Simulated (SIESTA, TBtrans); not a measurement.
# 8 layers of Ni in Cu(100), on the host's in-plane sites (relaxed at zero bias, lead layers held): electron transport, part 2 of 4

Which level of theory is enough for the transmission of 8 layers of Ni in Cu(100), on the host's in-plane sites (relaxed at zero bias, lead layers held)? The current runs along the third cell vector; the first and last atoms are layers of the leads.

SIESTA 5.4.2 and TBtrans 5.4.2; PBE, numerical atomic orbitals (DZP), PseudoDojo norm-conserving files converted to PSML; other levels are named step by step (the session's first sound run).

So far. Step 2 (Relaxation with the leads held): The path lists 3 of the run's 4 geometries; the energy of the last one is missing from the table. From the first geometry to the last the energy changes by -0.00894 eV. Step 3 (One principal layer of the lead): SIESTA lists orbital radii in bohr. The longest on the lead's atoms, 6.29 bohr, is 3.33 Å, so two such orbitals overlap up to 6.66 Å; the nearest atoms of layers two apart are 9.28 Å apart.

In doubt: a PseudoDojo file used here is known to give poor structures and forces, which bears on pressures, cells, forces and phonons.

## 4. Self-consistent junction, 0 V, case PBE, DZP, periodic

This step: PBE, numerical atomic orbitals (DZP), PseudoDojo norm-conserving files converted to PSML; periodic run of the junction (SIESTA 5.4.2).

System of this step: 8 layers of Ni in Cu(100), on the host's in-plane sites as built, then relaxed. The cell holds 20 atoms: 12 Cu and 8 Ni. Cell: a = 2.574 Å, b = 2.574 Å, c = 35.007 Å, α = 90.0°, β = 90.0°, γ = 90.0°. Regions: left electrode layer, 4 atoms (4 Cu); scattering region, 12 atoms (4 Cu and 8 Ni); right electrode layer, 4 atoms (4 Cu). The structure's axis is c.

The junction runs as a periodic cell, and its Hamiltonian is saved for the transmission.

DEV.fdf

```
SystemLabel DEV
NumberOfAtoms 20
NumberOfSpecies 2
%block ChemicalSpeciesLabel
  1 29 Cu
  2 28 Ni
%endblock ChemicalSpeciesLabel
LatticeConstant 1.0 Ang
%block LatticeVectors
  2.573869 0.000000 0.000000
  0.000000 2.573869 0.000000
  0.000000 0.000000 35.006951
%endblock LatticeVectors
AtomicCoordinatesFormat Ang
%block AtomicCoordinatesAndAtomicSpecies
  0.000000 0.000000 0.910000 1
  1.286934 1.286934 2.730000 1
  0.000000 0.000000 4.550000 1
  1.286934 1.286934 6.370000 1
  -0.000000 -0.000000 8.197873 1
  1.286934 1.286934 9.988554 1
  -0.000000 -0.000000 11.737599 2
  1.286934 1.286934 13.381010 2
  -0.000000 -0.000000 15.033252 2
  1.286934 1.286934 16.676700 2
  -0.000000 -0.000000 18.330359 2
  1.286934 1.286934 19.973723 2
  -0.000000 -0.000000 21.625916 2
  1.286934 1.286934 23.269302 2
  -0.000000 -0.000000 25.018362 1
  1.286934 1.286934 26.809060 1
  0.000000 0.000000 28.636951 1
  1.286934 1.286934 30.456951 1
  0.000000 0.000000 32.276951 1
  1.286934 1.286934 34.096951 1
%endblock AtomicCoordinatesAndAtomicSpecies
%block DM.InitSpin
  7 0.70
  8 0.70
  9 0.70
  10 0.70
  11 0.70
  12 0.70
  13 0.70
  14 0.70
%endblock DM.InitSpin
XC.Functional GGA
XC.Authors PBE
PAO.BasisSize DZP
PAO.EnergyShift 0.01 Ry
PAO.SplitNorm 0.15
Mesh.Cutoff 300 Ry
ElectronicTemperature 300 K
Spin polarized
MaxSCFIterations 200
SCF.MustConverge true
SCF.DM.Tolerance 0.0001
SCF.H.Tolerance 0.001 eV
SCF.Mixer.Method Pulay
SCF.Mixer.Weight 0.05
SCF.Mixer.History 10
WriteMullikenPop 1
%block kgrid.MonkhorstPack
  10 0 0 0.0
  0 10 0 0.0
  0 0 2 0.0
%endblock kgrid.MonkhorstPack
%block TS.Elecs
  Left
  Right
%endblock TS.Elecs
%block TS.Elec.Left
  HS ELEC.TSHS
  DM-init bulk
  chemical-potential Left
  semi-inf-direction -A3
  electrode-position 1
  bulk true
  Eta 0.0001 eV
  Out-of-core false
  tbt.Out-of-core false
%endblock TS.Elec.Left
%block TS.Elec.Right
  HS ELEC.TSHS
  DM-init bulk
  chemical-potential Right
  semi-inf-direction +A3
  electrode-position end -1
  bulk true
  Eta 0.0001 eV
  Out-of-core false
  tbt.Out-of-core false
%endblock TS.Elec.Right
%block TS.ChemPots
  Left
  Right
%endblock TS.ChemPots
%block TS.ChemPot.Left
  mu V/2
  contour.eq
    begin
      C-Left
      T-Left
    end
%endblock TS.ChemPot.Left
%block TS.Contour.C-Left
  part circle
  from -130.0 eV + V/2 to -10 kT + V/2
  points 40
  method g-legendre
%endblock TS.Contour.C-Left
%block TS.Contour.T-Left
  part tail
  from prev to inf
  points 10
  method g-fermi
%endblock TS.Contour.T-Left
%block TS.ChemPot.Right
  mu -V/2
  contour.eq
    begin
      C-Right
      T-Right
    end
%endblock TS.ChemPot.Right
%block TS.Contour.C-Right
  part circle
  from -130.0 eV - V/2 to -10 kT - V/2
  points 40
  method g-legendre
%endblock TS.Contour.C-Right
%block TS.Contour.T-Right
  part tail
  from prev to inf
  points 10
  method g-fermi
%endblock TS.Contour.T-Right
TS.Elecs.Neglect.Principal true
TS.Contours.Eq.Pole 2.5 eV
%block TS.Contours.nEq
  neq
%endblock TS.Contours.nEq
%block TS.Contour.nEq.neq
  part line
  from -|V|/2 - 5 kT to |V|/2 + 5 kT
  delta 0.02 eV
  method mid-rule
%endblock TS.Contour.nEq.neq
Diag.ParallelOverK true
SaveElectrostaticPotential true
DM.UseSaveDM true
SolutionMethod diagon
TS.HS.Save true
```

Command:

```console
> OMP_NUM_THREADS=1 mpirun -n 4 siesta DEV.fdf > periodic.scf0.out
```

The program printed:

```text
[set-up: chosen lines alone; mixer, timer, moment and ruler lines and repeats of a warning are left out throughout]
                           *  WELCOME TO SIESTA  *
reinit: Reading from file DEV.fdf
reinit: System Label: DEV
Semicore shell(s) with  8 electrons included in the valence for Cu
Semicore shell(s) with  8 electrons included in the valence for Ni
# WARNING: This information might be incomplete!
siesta: System type = bulk
initatomlists: Number of atoms, orbitals, and projectors:     20   380   360
redata: Spin configuration                          = collinear
redata: Mesh Cutoff                                 =   300.0000 Ry
redata: Max. number of SCF Iter                     =      200
Total number of electrons:   372.000000
siesta: k-grid: Number of k-points = 116
Attempting to read DM from file... Failed...
InitMesh: MESH = 30 x 30 x 384 = 345600
InitMesh: Mesh cutoff (required, used) =   300.000   332.549 Ry
[...]
iscf     Eharris(eV)        E_KS(eV)     FreeEng(eV)     dDmax    Ef(eV) dHmax(eV)
   scf:    1   -68073.497288   -88322.928748   -88323.029549  1.034007  3.088099987.864634
   scf:    2  1426757.664826   367322.088990   367322.071746 74.505454  5.917484**********
   scf:    3  -206600.946966   -72227.640096   -72227.666061 74.548020  4.427302**********
   scf:    4  -103666.846361   -94176.145423   -94176.187788  1.183791  2.166474598.107000
   scf:    5   -99307.072069   -97687.065096   -97687.126108  0.647202  1.045000290.620131
   scf:    6   -90068.397934   -96287.326408   -96287.411778  0.354825  0.236258464.143792
   scf:    7   -96047.977377   -96257.695389   -96257.774945  0.068419  0.180321463.808178
   scf:    8   -96971.357471   -98204.787511   -98204.833819  0.330426 -0.093047156.508463
   scf:    9   -96238.226247   -97477.249612   -97477.295615  0.287729 -0.159755331.517823
   scf:   10   -97319.237497   -98260.392806   -98260.428061  0.330518 -1.287928141.741109
   scf:   11   -97452.275331   -97921.526168   -97921.561139  0.107760 -1.844989242.606980
   scf:   12   -98200.809454   -98395.088950   -98395.127635  0.200757 -1.745439 49.029033
   scf:   13   -98351.767030   -98402.160848   -98402.208888  0.078644 -1.916709 38.358328
   scf:   14   -98413.295263   -98409.463309   -98409.510021  0.028682 -1.913621 24.233512
   scf:   15   -98414.405347   -98415.781490   -98415.822101  0.020406 -1.929002  5.055355
   scf:   16   -98415.993652   -98415.910225   -98415.950953  0.004130 -1.944929  2.822185
   scf:   17   -98415.942218   -98415.965699   -98416.007021  0.002972 -1.967916  0.939253
   scf:   18   -98415.982965   -98415.976307   -98416.017383  0.002325 -1.968422  0.501343
   scf:   19   -98415.992492   -98415.986286   -98416.027096  0.004956 -1.972860  0.587020
   scf:   20   -98415.983040   -98415.985726   -98416.026348  0.002653 -1.975997  0.987317
   scf:   21   -98415.994017   -98415.990390   -98416.030946  0.002893 -1.984298  0.856632
   scf:   22   -98415.991367   -98415.991438   -98416.031912  0.002055 -1.989077  0.990125
   scf:   23   -98416.008367   -98416.000317   -98416.040500  0.009671 -2.009449  0.793444
   scf:   24   -98416.007151   -98416.004612   -98416.044771  0.002113 -2.012783  0.437947
   scf:   25   -98416.008127   -98416.006604   -98416.046694  0.002675 -2.018770  0.231748
   scf:   26   -98416.008438   -98416.007577   -98416.047588  0.001833 -2.021838  0.133088
   scf:   27   -98416.008418   -98416.008010   -98416.047963  0.000983 -2.024157  0.136033
   scf:   28   -98416.008743   -98416.008386   -98416.048296  0.000882 -2.026048  0.115715
   scf:   29   -98416.008535   -98416.008469   -98416.048375  0.000681 -2.025555  0.119989
   scf:   30   -98416.008950   -98416.008738   -98416.048595  0.001338 -2.027770  0.067701
   scf:   31   -98416.008758   -98416.008762   -98416.048629  0.000426 -2.026527  0.078947
   scf:   32   -98416.009237   -98416.008994   -98416.048824  0.001036 -2.025840  0.053516
   scf:   33   -98416.009137   -98416.009065   -98416.048881  0.000448 -2.025340  0.045630
   scf:   34   -98416.009216   -98416.009144   -98416.048942  0.000942 -2.023762  0.034971
   scf:   35   -98416.009279   -98416.009209   -98416.048992  0.000588 -2.023497  0.034284
   scf:   36   -98416.009357   -98416.009272   -98416.049021  0.001225 -2.022788  0.016152
   scf:   37   -98416.009269   -98416.009270   -98416.049034  0.000646 -2.023798  0.006053
   scf:   38   -98416.009285   -98416.009277   -98416.049036  0.000195 -2.023752  0.003654
   scf:   39   -98416.009271   -98416.009274   -98416.049036  0.000108 -2.023859  0.003871
   scf:   40   -98416.009285   -98416.009279   -98416.049037  0.000191 -2.023686  0.002533
   scf:   41   -98416.009271   -98416.009275   -98416.049037  0.000066 -2.023441  0.002805
   scf:   42   -98416.009266   -98416.009270   -98416.049038  0.000110 -2.023445  0.003982
   scf:   43   -98416.009271   -98416.009271   -98416.049038  0.000036 -2.023375  0.003920
   scf:   44   -98416.009269   -98416.009270   -98416.049038  0.000015 -2.023378  0.003550
   scf:   45   -98416.009275   -98416.009272   -98416.049038  0.000117 -2.023232  0.002188
   scf:   46   -98416.009266   -98416.009269   -98416.049038  0.000078 -2.023222  0.002080
   scf:   47   -98416.009267   -98416.009268   -98416.049038  0.000020 -2.023215  0.001815
   scf:   48   -98416.009269   -98416.009269   -98416.049038  0.000027 -2.023205  0.001074
   scf:   49   -98416.009267   -98416.009268   -98416.049038  0.000020 -2.023209  0.000686
SCF Convergence by DM+H criterion
max |DM_out - DM_in|         :     0.0000202690
max |H_out - H_in|      (eV) :     0.0006860104
SCF cycle converged after 49 iterations
[...]
siesta: E_KS(eV) =           -98416.0093
[...]
Max    0.092179    constrained
[...]
siesta: Final energy (eV):
siesta:  Band Struct. =  -13772.777452
siesta:       Kinetic =   45634.578384
siesta:       Hartree =   29387.366794
siesta:         Edftu =       0.000000
siesta:       Eso     =       0.000000
siesta:    Ext. field =       0.000000
siesta:         Exch. =  -11654.284723
siesta:         Corr. =    -624.039544
siesta:     Bulk bias =       0.000000
siesta:   Exch.-corr. =  -12278.324267
siesta:  Ion-electron = -105475.690358
siesta:       Ion-ion =  -55683.939820
siesta:       Ekinion =       0.000000
siesta: D3 dispersion =       0.000000
siesta:         Total =  -98416.009268
siesta:         Fermi =      -2.023209
siesta: Atomic forces (eV/Ang):
siesta:      1   -0.000001   -0.000001    0.019271
siesta:      2    0.000001    0.000001   -0.007746
siesta:      3   -0.000001   -0.000001    0.002180
siesta:      4    0.000002    0.000002    0.037324
siesta:      5   -0.000001   -0.000001   -0.060556
siesta:      6    0.000002    0.000002   -0.092179
siesta:      7   -0.000001   -0.000001    0.071221
siesta:      8    0.000002    0.000002   -0.082504
siesta:      9   -0.000002   -0.000002   -0.058009
siesta:     10    0.000002    0.000002    0.026489
siesta:     11   -0.000002   -0.000002   -0.026807
siesta:     12    0.000003    0.000003    0.058275
siesta:     13   -0.000002   -0.000002    0.082538
siesta:     14    0.000003    0.000003   -0.071109
siesta:     15   -0.000001   -0.000001    0.092151
siesta:     16    0.000002    0.000002    0.060537
siesta:     17   -0.000001   -0.000001   -0.037358
siesta:     18    0.000002    0.000002   -0.002191
siesta:     19   -0.000001   -0.000001    0.007743
siesta:     20    0.000006    0.000006   -0.019270
siesta: ----------------------------------------
siesta:    Tot    0.000011    0.000011    0.000001
[...]
WARNING: BASIS_ENTHALPY and BASIS_HARRIS_ENTHALPY files are deprecated. They will be removed in future releases.
[...]
Mulliken Atomic Populations:
Atom #   charge [q] valence [e]      Sz [e]  Species
     1     0.000080   18.999920   -0.001000  Cu
     2    -0.000292   19.000292   -0.000950  Cu
     3     0.000233   18.999767   -0.001263  Cu
     4     0.001170   18.998830   -0.003339  Cu
     5     0.013039   18.986961   -0.004717  Cu
     6    -0.156888   19.156888   -0.025875  Cu
     7     0.155891   17.844109    0.495571  Ni
     8    -0.015362   18.015362    0.655014  Ni
     9     0.002760   17.997240    0.673142  Ni
    10    -0.000626   18.000626    0.649184  Ni
    11    -0.000632   18.000632    0.649174  Ni
    12     0.002758   17.997242    0.673113  Ni
    13    -0.015365   18.015365    0.654986  Ni
    14     0.155887   17.844113    0.495552  Ni
    15    -0.156885   19.156885   -0.025873  Cu
    16     0.013043   18.986957   -0.004716  Cu
    17     0.001168   18.998832   -0.003338  Cu
    18     0.000232   18.999768   -0.001263  Cu
    19    -0.000291   19.000291   -0.000950  Cu
    20     0.000079   18.999921   -0.001000  Cu
-------------------------------------------
 Total     0.000000                4.871450
[...]
Job completed
Job completed
```

Elapsed: 11 min, on 4 MPI ranks of Arm Neoverse V1, shared host; peak memory 1 GiB.

This step gave:

| Quantity | Value |
| --- | --- |
| free energy | -98416.0490 eV |
| Fermi energy | -2.023 eV |
| orbitals | 380 |

Mulliken moment by atom:

| atom | Mulliken moment (μB) |
| --- | --- |
| Cu1 | -0.001 |
| Cu2 | -0.001 |
| Cu3 | -0.002 |
| Cu4 | -0.003 |
| Cu5 | -0.005 |
| Cu6 | -0.025 |
| Ni7 | 0.496 |
| Ni8 | 0.655 |
| Ni9 | 0.673 |
| Ni10 | 0.649 |
| Ni11 | 0.649 |
| Ni12 | 0.673 |
| Ni13 | 0.655 |
| Ni14 | 0.496 |
| Cu15 | -0.025 |
| Cu16 | -0.005 |
| Cu17 | -0.003 |
| Cu18 | -0.002 |
| Cu19 | -0.001 |
| Cu20 | -0.001 |

This run is periodic; the leads' self-energies come in only at the next step.

[end of part 2 of 4]

[Logs are printed without paths, hosts, clocks, repeated set-up lines and the standing remarks that a program may print on its own settings, such as how far it seeks lower states.]

[Hosts, paths, dates, database ids (printed as entryN), source tags and the programs' standing remarks are cut or masked in the printed files.]

[The hand estimate by Mott's formula is printed only where it lies within 25 % of the full integral.]
